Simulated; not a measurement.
# Sc on Au(100): change of the work function, part 4 of 5

How does Sc on the hollow site change the work function of Au(100) as the layer fills?

Plane-wave DFT, PBE, built-in PAW.

So far, work function, upper face (eV): step 2 (the clean slab) 5.09; step 3 (37 atoms, coverage 0.111 ML, cell 3x3) 3.53; step 4 (17 atoms, coverage 0.25 ML, cell 2x2) 2.45; step 5 (18 atoms, coverage 0.5 ML, cell 2x2) 3.15.

### 7. The slab at 0.25 ML, atoms frozen

This step: plane-wave DFT, PBE, built-in PAW.

System of this step: Sc/Au(100). The cell holds 17 atoms: 16 Au and 1 Sc. Its edges and angles: a = 5.770 Å, b = 5.770 Å, c = 26.795 Å, α = 90.0°, β = 90.0°, γ = 90.0°. Vacuum lies along c.

To see where the charge goes, the covered slab, the bare substrate and the adsorbate layer are each run at the same frozen positions and on the same grid.

Input file input.yaml:

```yaml
crystal:
  lattice:
    - [5.7699913344, 0.0, 0.0]
    - [0.0, 5.7699913344, 0.0]
    - [0.0, 0.0, 26.7949634912]
  atoms:
    - { symbol: Au, position: [0.25, 0.25, 0.335884018] }
    - { symbol: Au, position: [0.0, 0.0, 0.4120177287] }
    - { symbol: Au, position: [0.25, 0.25, 0.493155922] }
    - { symbol: Au, position: [-0.0086271775, -0.0086271775, 0.5754554456] }
    - { symbol: Au, position: [0.25, 0.75, 0.335884018] }
    - { symbol: Au, position: [0.0, 0.5, 0.4120177287] }
    - { symbol: Au, position: [0.25, 0.75, 0.4920947432] }
    - { symbol: Au, position: [-0.0086271775, 0.5086271775, 0.5754554456] }
    - { symbol: Au, position: [0.75, 0.25, 0.335884018] }
    - { symbol: Au, position: [0.5, 0.0, 0.4120177287] }
    - { symbol: Au, position: [0.75, 0.25, 0.4920947432] }
    - { symbol: Au, position: [0.5086271775, -0.0086271775, 0.5754554456] }
    - { symbol: Au, position: [0.75, 0.75, 0.335884018] }
    - { symbol: Au, position: [0.5, 0.5, 0.4120177287] }
    - { symbol: Au, position: [0.75, 0.75, 0.4909576119] }
    - { symbol: Au, position: [0.5086271775, 0.5086271775, 0.5754554456] }
    - { symbol: Sc, position: [0.25, 0.25, 0.6339898971] }
kpoints:
  mp_grid: { grid: [5, 5, 1] }
hamiltonian:
  xc: pbe
scf:
  occupations: { method: fermi_dirac, width: 0.1 }
  convergence: { dr2_threshold: 1.0e-08 }
efield:
  axis: 3
  dipole_correction: true
  ramp_position: 0.97
  ramp_width: 0.06
output:
  write_potential: true
  write_density: true
  volumetric_format: npy
```

On the command line:

```
> dft run input.yaml --threads 4 --pin off --max-ram 12288MiB --backend cpu --events-out ev --progress --plain --runs-dir out
```

Numbers of over 12 decimals in the logs are rounded to 6 here.

Output:

```text
[...]
Crystal: 17 atoms, lattice volume = 892.079 Å³
Basis set: ecut = 420 eV, 17541 PW (Γ)
Bands: 189, of which v1, the nominal top of the filled ones, is band 158 counted from 1 (157 counted from 0)
Symmetry: 8 space group operations
[...]
k-points: 6 of 25
[...]
SCF iter   1: F=—  HF=-212522.051045 eV  |F-HF|=—  |Δ(HF+E_count)|=         —  Δρ=2.75e-3  dr2=1.22e0  ethr=1.77e-3  p=0.372 e·Å  D=7.54e-2 V/Å  ΔV_dip=-2.02 eV  dr2_dipole=5.29e-1  V_vac-E_F(+/−)=2.59/4.61 eV  ⟨swp⟩=7.0  Hψ=4503  notcnv=0  defer=39
[...]
SCF iter   9: F=-212522.034440 eV  HF=-212522.034440 eV  |F-HF|=6.17e-9  |Δ(HF+E_count)|=   7.60e-8  Δρ=5.73e-7  dr2=5.25e-9  ethr=3.17e-12  p=0.484 e·Å  D=9.81e-2 V/Å  ΔV_dip=-2.63 eV  dr2_dipole=3.17e-11  V_vac-E_F(+/−)=2.45/5.08 eV  ⟨swp⟩=17.8  Hψ=4709  notcnv=0
SCF 1 converged in 9 iterations: F = -212522.034440 eV  dr2 = 5.25e-9
[...]
SCF converged after 9 iterations
Free energy (F): -212522.034440 eV
[...]
Internal energy: -212521.794946 eV  (E = F + TS)
E sigma→0 (E₀):  -212521.914693 eV
Entropy (-TS):   -0.239495 eV (-14.088 meV/atom)
Fermi energy:    4.063969 eV
Dipole field:    D = 0.098120 V/Å  (p = 0.483728 e·Å, saw-weighted, corrected)
Work function:   Φ+ = 2.4508 eV   Φ− = 5.0800 eV
[...]
--- Band table (eV; the first three rows and the last of 6) ---
  k-point 0: bands = [... 154 lower, 3.7053, 3.7053, 4.0137, 4.0142, 4.2596, 4.2596, 4.5389, 4.6772, ... 27 higher]
  k-point 1: bands = [... 154 lower, 3.6842, 3.8985, 3.9725, 4.2528, 4.5654, 4.6501, 4.7733, 4.7975, ... 27 higher]
  k-point 2: bands = [... 154 lower, 3.9203, 4.2743, 4.3000, 4.5193, 4.5457, 4.7920, 4.8047, 4.9882, ... 27 higher]
  k-point 5: bands = [... 154 lower, 2.3141, 2.8508, 2.9755, 3.5047, 3.7350, 4.2833, 4.8309, 4.9266, ... 27 higher]
```

Wall time 50 s (4 threads of Arm Neoverse V1, shared host); peak memory 3.5 GiB.

The column dr2 measures how far the density is from self-consistency, as an energy; F and HF (Harris–Foulkes) agree once it is small.

Numbers from this step:

| Item | Value |
| --- | --- |
| energy at zero smearing | -212521.9147 eV |
| work function, upper face | 2.451 eV |
| work function, lower face | 5.080 eV |
| dipole along the normal | 0.4837 e·Å |
| step between the vacuum levels | -2.629 eV |

The work function of the upper face is 2.45 eV.

### 8. The substrate of the 0.25 ML cell alone

System of this step: Sc/Au(100), substrate alone, atoms held. The cell holds 16 atoms: 16 Au. Cell: a = 5.770 Å, b = 5.770 Å, c = 26.795 Å, α = 90.0°, β = 90.0°, γ = 90.0°. Vacuum lies along c.

The second part, atoms unmoved.

Edit input.yaml of step 7 so:

```diff
@@ -22,3 +22,2 @@
     - { symbol: Au, position: [0.5086271775, 0.5086271775, 0.5754554456] }
-    - { symbol: Sc, position: [0.25, 0.25, 0.6339898971] }
 kpoints:
```

Output:

```text
[...]
Crystal: 16 atoms, lattice volume = 892.079 Å³
Basis set: ecut = 420 eV, 17541 PW (Γ)
Bands: 183, of which v1, the nominal top of the filled ones, is band 152 counted from 1 (151 counted from 0)
Symmetry: 8 space group operations
[...]
k-points: 6 of 25
[...]
SCF iter   1: F=—  HF=-210385.603948 eV  |F-HF|=—  |Δ(HF+E_count)|=         —  Δρ=2.99e-3  dr2=1.08e0  ethr=1.77e-3  p=-0.010 e·Å  D=-2.12e-3 V/Å  ΔV_dip=0.06 eV  dr2_dipole=1.31e-2  V_vac-E_F(+/−)=4.74/4.68 eV  ⟨swp⟩=7.7  Hψ=4569  notcnv=0  defer=42
[...]
SCF iter   9: F=-210385.545300 eV  HF=-210385.545300 eV  |F-HF|=3.75e-9  |Δ(HF+E_count)|=   1.87e-8  Δρ=5.61e-7  dr2=3.23e-9  ethr=3.29e-12  p=-0.020 e·Å  D=-4.09e-3 V/Å  ΔV_dip=0.11 eV  dr2_dipole=8.38e-11  V_vac-E_F(+/−)=5.17/5.06 eV  ⟨swp⟩=36.0  Hψ=5129  notcnv=0
SCF 1 converged in 9 iterations: F = -210385.545300 eV  dr2 = 3.23e-9
[...]
SCF converged after 9 iterations
Free energy (F): -210385.545300 eV
[...]
Internal energy: -210385.356635 eV  (E = F + TS)
E sigma→0 (E₀):  -210385.450968 eV
Entropy (-TS):   -0.188665 eV (-11.792 meV/atom)
Fermi energy:    2.715133 eV
Dipole field:    D = -0.004088 V/Å  (p = -0.020152 e·Å, saw-weighted, corrected)
Work function:   Φ+ = 5.1649 eV   Φ− = 5.0554 eV
[...]
--- Band table (eV; the first three rows and the last of 6) ---
  k-point 0: bands = [... 148 lower, 2.5865, 2.5873, 2.6475, 2.6475, 2.8593, 2.8593, 3.0519, 3.0556, ... 27 higher]
  k-point 1: bands = [... 148 lower, 1.4057, 2.5233, 2.8166, 2.8556, 2.8731, 3.3208, 3.4346, 4.4413, ... 27 higher]
  k-point 2: bands = [... 148 lower, 1.0967, 1.7800, 3.2887, 3.2908, 3.3484, 3.8414, 3.8460, 4.2959, ... 27 higher]
  k-point 5: bands = [... 148 lower, 0.8202, 1.2065, 1.2108, 1.8851, 1.9814, 2.7207, 2.7252, 3.5230, ... 27 higher]
```

Elapsed: 47 s, on 4 threads; peak memory 3.3 GiB; 3.1 min of CPU time.

Numbers from this step:

| Item | Value |
| --- | --- |
| energy at zero smearing | -210385.4510 eV |
| work function, upper face | 5.165 eV |
| work function, lower face | 5.055 eV |
| dipole along the normal | -0.02015 e·Å |
| step between the vacuum levels | 0.1095 eV |

The work function of the upper face is 5.16 eV.

### 9. The adsorbate layer of the 0.25 ML cell alone

System of this step: Sc/Au(100), adsorbate layer alone, atoms held. The cell holds 1 atom: 1 Sc. Its edges and angles: a = 5.770 Å, b = 5.770 Å, c = 26.795 Å, α = 90.0°, β = 90.0°, γ = 90.0°. Vacuum lies along c.

The third part; a free layer of atoms may carry a moment, so spin is on.

input.yaml, the sections that differ from step 8:

```yaml
crystal:
  lattice:
    - [5.7699913344, 0.0, 0.0]
    - [0.0, 5.7699913344, 0.0]
    - [0.0, 0.0, 26.7949634912]
  atoms:
    - { symbol: Sc, position: [0.25, 0.25, 0.6339898971], spin: 1.0 }
magnetization:
  spin_polarized: true
# kpoints, hamiltonian, scf, efield, output: as in step 8
```

Output:

```text
[...]
Crystal: 1 atoms, lattice volume = 892.079 Å³
Basis set: ecut = 420 eV, 17541 PW (Γ)
Bands: 10, of which v1, the nominal top of the filled ones, is band 6 counted from 1 (5 counted from 0)
Symmetry: 8 space group operations
k-points: 6 of 25
[...]
Starting moments: Σ|m| = 1 μB on 1 of 1 site
[...]
SCF iter   1: F=—  HF=-2131.771630 eV  |F-HF|=—  |Δ(HF+E_count)|=         —  Δρ=8.27e-4 (↑8.27e-4 ↓3.85e-4)  dr2=8.93e-3  dr2_m=1.94e-3  M=1.106 μB ∫|m|=1.106 μB  β_m=1.00  ethr=8.01e-5  p=0.000 e·Å  D=3.12e-9 V/Å  ΔV_dip=-0.00 eV  dr2_dipole=3.04e-13  V_vac-E_F(+/−)=3.58/3.58 eV  ⟨swp⟩=1.9  Hψ=2056  notcnv=0
[...]
automatic band count: the SCF goes on with 14 bands, as 10 were too few: the levels above may hold too much charge
[...]
SCF iter   2: F=—  HF=-2131.776983 eV  |F-HF|=—  |Δ(HF+E_count)|=   5.35e-3  Δρ=4.74e-4 (↑4.74e-4 ↓3.11e-4)  dr2=6.04e-3  dr2_m=2.11e-4  M=1.134 μB ∫|m|=1.134 μB  β_m=1.00  ethr=8.01e-5  p=-0.000 e·Å  D=-3.07e-7 V/Å  ΔV_dip=0.00 eV  dr2_dipole=2.17e-13  V_vac-E_F(+/−)=3.57/3.57 eV  ⟨swp⟩=2.1  Hψ=221  notcnv=0  κ⁻¹=1.0e0(r=1)
density mixer auto → broyden: no gap read (density of states about μ 2.87 of a free-electron gas's, 38 screened modes)
SCF iter   3: F=—  HF=-2131.916404 eV  |F-HF|=—  |Δ(HF+E_count)|=         —  Δρ=4.63e-3 (↑4.63e-3 ↓2.22e-4)  dr2=5.45e-2  dr2_m=4.12e-2  M=1.140 μB ∫|m|=1.144 μB  β_m=1.00  ethr=5.49e-5  p=-0.000 e·Å  D=-2.99e-7 V/Å  ΔV_dip=0.00 eV  dr2_dipole=3.66e-13  V_vac-E_F(+/−)=3.53/3.53 eV  ⟨swp⟩=3.0  Hψ=304  notcnv=0  κ⁻¹=1.0e0(r=1)
[...]
SCF iter  16: F=-2131.843148 eV  HF=-2131.843148 eV  |F-HF|=7.44e-10  |Δ(HF+E_count)|=   1.49e-8  Δρ=5.91e-7 (↑5.91e-7 ↓1.31e-7)  dr2=1.54e-9  dr2_m=7.04e-10  M=1.252 μB ∫|m|=1.259 μB  ethr=1.91e-11  p=-0.000 e·Å  D=-1.78e-6 V/Å  ΔV_dip=0.00 eV  dr2_dipole=2.12e-21  V_vac-E_F(+/−)=3.51/3.51 eV  ⟨swp⟩=3.8  Hψ=551  notcnv=0
SCF 1 converged in 16 iterations: F = -2131.843148 eV  dr2 = 1.54e-9
[...]
Bands: 14, of which v1, the nominal top of the filled ones, is band 6 counted from 1 (5 counted from 0)
Symmetry: 2 space group operations
k-points: 9 of 25 (time reversal used)
[...]
Starting moments: Σ|m| = 1 μB on 1 of 1 site; this step starts from the density that it was given
[...]
SCF iter   1: F=—  HF=-2131.843148 eV  |F-HF|=—  |Δ(HF+E_count)|=         —  Δρ=5.91e-7 (↑5.91e-7 ↓1.31e-7)  dr2=1.54e-9  dr2_m=7.04e-10  M=1.252 μB ∫|m|=1.259 μB  ethr=1.40e-11  p=-0.000 e·Å  D=-1.78e-6 V/Å  ΔV_dip=0.00 eV  dr2_dipole=1.06e-20  V_vac-E_F(+/−)=3.51/3.51 eV  ⟨swp⟩=1.0  Hψ=1573  notcnv=0
efield: sawtooth ramp at fractional position 0.9700 (kept from the solve that this one continues, or follows in the run), width 0.0600; the density the first Hamiltonian is built on has a dipole p = -0.000 e·Å; the dipole correction subtracts the counter field D = -1.78e-6 V/Å, which shifts the + side's vacuum level by +0.00 eV against the − side's; the planar-averaged density in the ramp window peaks in size at 1.5e-7 e/Å³
[...]
SCF iter   2: F=—  HF=-2131.861904 eV  |F-HF|=—  |Δ(HF+E_count)|=   1.88e-2  Δρ=3.38e-3 (↑3.38e-3 ↓5.15e-4)  dr2=1.03e-1  dr2_m=1.97e-2  M=1.151 μB ∫|m|=1.161 μB  ethr=9.09e-6  p=-0.000 e·Å  D=-6.49e-7 V/Å  ΔV_dip=0.00 eV  dr2_dipole=6.44e-12  V_vac-E_F(+/−)=3.33/3.33 eV  ⟨swp⟩=1.0  Hψ=1588  notcnv=0
[...]
SCF iter   4: F=—  HF=-2131.843148 eV  |F-HF|=—  |Δ(HF+E_count)|=   6.11e-4  Δρ=2.68e-6 (↑2.68e-6 ↓5.86e-7)  dr2=6.86e-8  dr2_m=1.19e-8  M=1.252 μB ∫|m|=1.259 μB  ethr=9.09e-7  p=0.000 e·Å  D=1.51e-6 V/Å  ΔV_dip=-0.00 eV  dr2_dipole=3.38e-10  V_vac-E_F(+/−)=3.51/3.51 eV  ⟨swp⟩=1.0  Hψ=650  notcnv=0
an SCF along what the orbitals of the run's state read of its open shells (or to have them read: on a GPU, or by another smearing), with 6 of the crystal's symmetry operations given up (9 k-points in place of 6), reached no lower state that the run goes on to. This is no proof of a minimum
[...]
this state was not tested for a lower state beside it, because the mixer in use, unlike msr1, does not test its closes by its own steps (another_mixer; see scf.mixing.algorithm and scf.lower_state_search)
SCF converged after 16 iterations
Magnetization: 1.2518 μB (6.1259 up, 4.8741 down)
Absolute magnetization: 1.2586 μB (∫|ρ↑−ρ↓|, with the PAW one-centre terms)
[...]
Per-site moments (μB) at R_I (Å): [(1.226129, 2.38012142544)]
Free energy (F): -2131.843148 eV
[...]
Internal energy: -2131.684179 eV  (E = F + TS)
E sigma→0 (E₀):  -2131.763664 eV
Entropy (-TS):   -0.158969 eV (-158.969 meV/atom)
Fermi energy:    -3.055773 eV
Dipole field:    D = -0.000002 V/Å  (p = -0.000009 e·Å, saw-weighted, corrected)
Work function:   Φ+ = 3.5097 eV   Φ− = 3.5096 eV
[...]
--- Band table (eV; the first three rows and the last of 12) ---
  k-point 0 ↑: bands = [... 2 lower, -33.0708, -33.0173, -4.2952, -3.1774, -3.1552, -2.5045, -2.4950, -2.4950, ... 4 higher]
  k-point 1 ↑: bands = [... 2 lower, -33.0708, -33.0173, -4.1592, -3.1568, -3.1329, -2.5353, -2.5270, -2.4923, ... 4 higher]
  k-point 2 ↑: bands = [... 2 lower, -33.0708, -33.0173, -3.8853, -3.1469, -2.9969, -2.5883, -2.5617, -2.4878, ... 4 higher]
  k-point 5 ↓: bands = [... 2 lower, -32.2687, -32.1341, -2.9846, -2.3308, -2.1900, -2.1842, -1.8284, -1.6901, ... 4 higher]
```

Wall time 25 s (4 threads); peak memory 1.1 GiB.

Numbers from this step:

| Item | Value |
| --- | --- |
| energy at zero smearing | -2131.7637 eV |
| total moment | 1.252 μB |
| site moments | 1.226 μB |
| work function, upper face | 3.510 eV |
| dipole along the normal | -8.77e-6 e·Å |

Site moment by atom:

```csv
atom,site moment (μB)
Sc1,1.23
```

The free layer carries a moment of 1.3 μB a cell.

### 10. Density difference at 0.25 ML

This step: plane-wave DFT, PBE, built-in PAW; density difference on adsorption.

The densities of the parts are taken from that of the whole and averaged over planes; the first moment of what is left gives the step in the potential.

Numbers from this step:

| Property | Result |
| --- | --- |
| largest charge moved | 0.009482 e/Å² |
| potential step from the moved charge | -2.739 eV |

The electron density difference oscillates, so the rows of the table below give means over windows of 1 Å about each position, cut where the curve ends. Its maxima inside the range that stand out by 2 % of the span (Å: e/Å³): 11.0: 2.9e-4, 13.2: 0.00174, 13.8: 0.00355, 16.4: 0.0203, 17.4: 0.00404. Its minima: 12.8: -9.0e-4, 13.4: 0.00111, 14.7: -0.00778, 17.0: -0.00393, 18.0: -0.00794.

Planar mean, whole system less its parts. Table of electron density difference by z; means over each step:

| z (Å) | electron density difference (e/Å³) |
| --- | --- |
| 4 | -4.8e-7 |
| 5 | -3.7e-6 |
| 6 | -2.3e-5 |
| 7 | -8.2e-5 |
| 8 | 7.0e-5 |
| 9 | 8.5e-5 |
| 10 | -1.2e-4 |
| 11 | 1.5e-4 |
| 12 | 3.4e-5 |
| 13 | 4.5e-4 |
| 14 | 8.0e-4 |
| 15 | -0.00543 |
| 16 | 0.00903 |
| 17 | 0.00439 |
| 18 | -0.00581 |
| 19 | -0.00305 |
| 20 | -4.4e-4 |
| 21 | -3.8e-5 |
| 22 | -1.0e-7 |

Planar mean, whole system less its parts. The electrons moved below z by z:

```csv
z (Å),electrons moved below z (e/Å²)
4.5,-6.3e-7
5.0,-1.8e-6
5.5,-4.9e-6
6.0,-1.3e-5
6.5,-3.1e-5
7.0,-6.7e-5
7.5,-1.2e-4
8.0,-1.2e-4
8.5,-2.4e-5
9.0,6.0e-6
9.5,5.5e-5
10.0,3.7e-5
10.5,-8.9e-5
11.0,-1.9e-5
11.5,8.3e-5
12.0,1.1e-4
12.5,8.7e-5
13.0,-7.1e-5
13.5,6.5e-4
14.0,0.00209
14.5,9.6e-4
15.0,-0.00253
15.5,-0.00417
16.0,-0.00248
16.5,0.00642
17.0,0.00868
17.5,0.00946
18.0,0.00654
18.5,0.00309
19.0,0.00120
19.5,4.0e-4
20.0,1.2e-4
20.5,2.9e-5
21.0,3.8e-6
21.5,-1.2e-6
22.0,-1.5e-6
22.5,-8.9e-7
```

(Part 4 of 5 ends here.)

[Logs are printed without paths, hosts, clocks, repeated set-up lines and the standing remarks that a program may print on its own settings, such as how far it seeks lower states.]

[Hosts, paths, dates, database ids (printed as entryN), source tags and the programs' standing remarks are cut or masked in the printed files.]

[Maps of the electrostatic potential energy from the program leave out the sawtooth potential of an applied field or a dipole correction, so their vacuum need not be flat; planar profiles and work functions include it.]
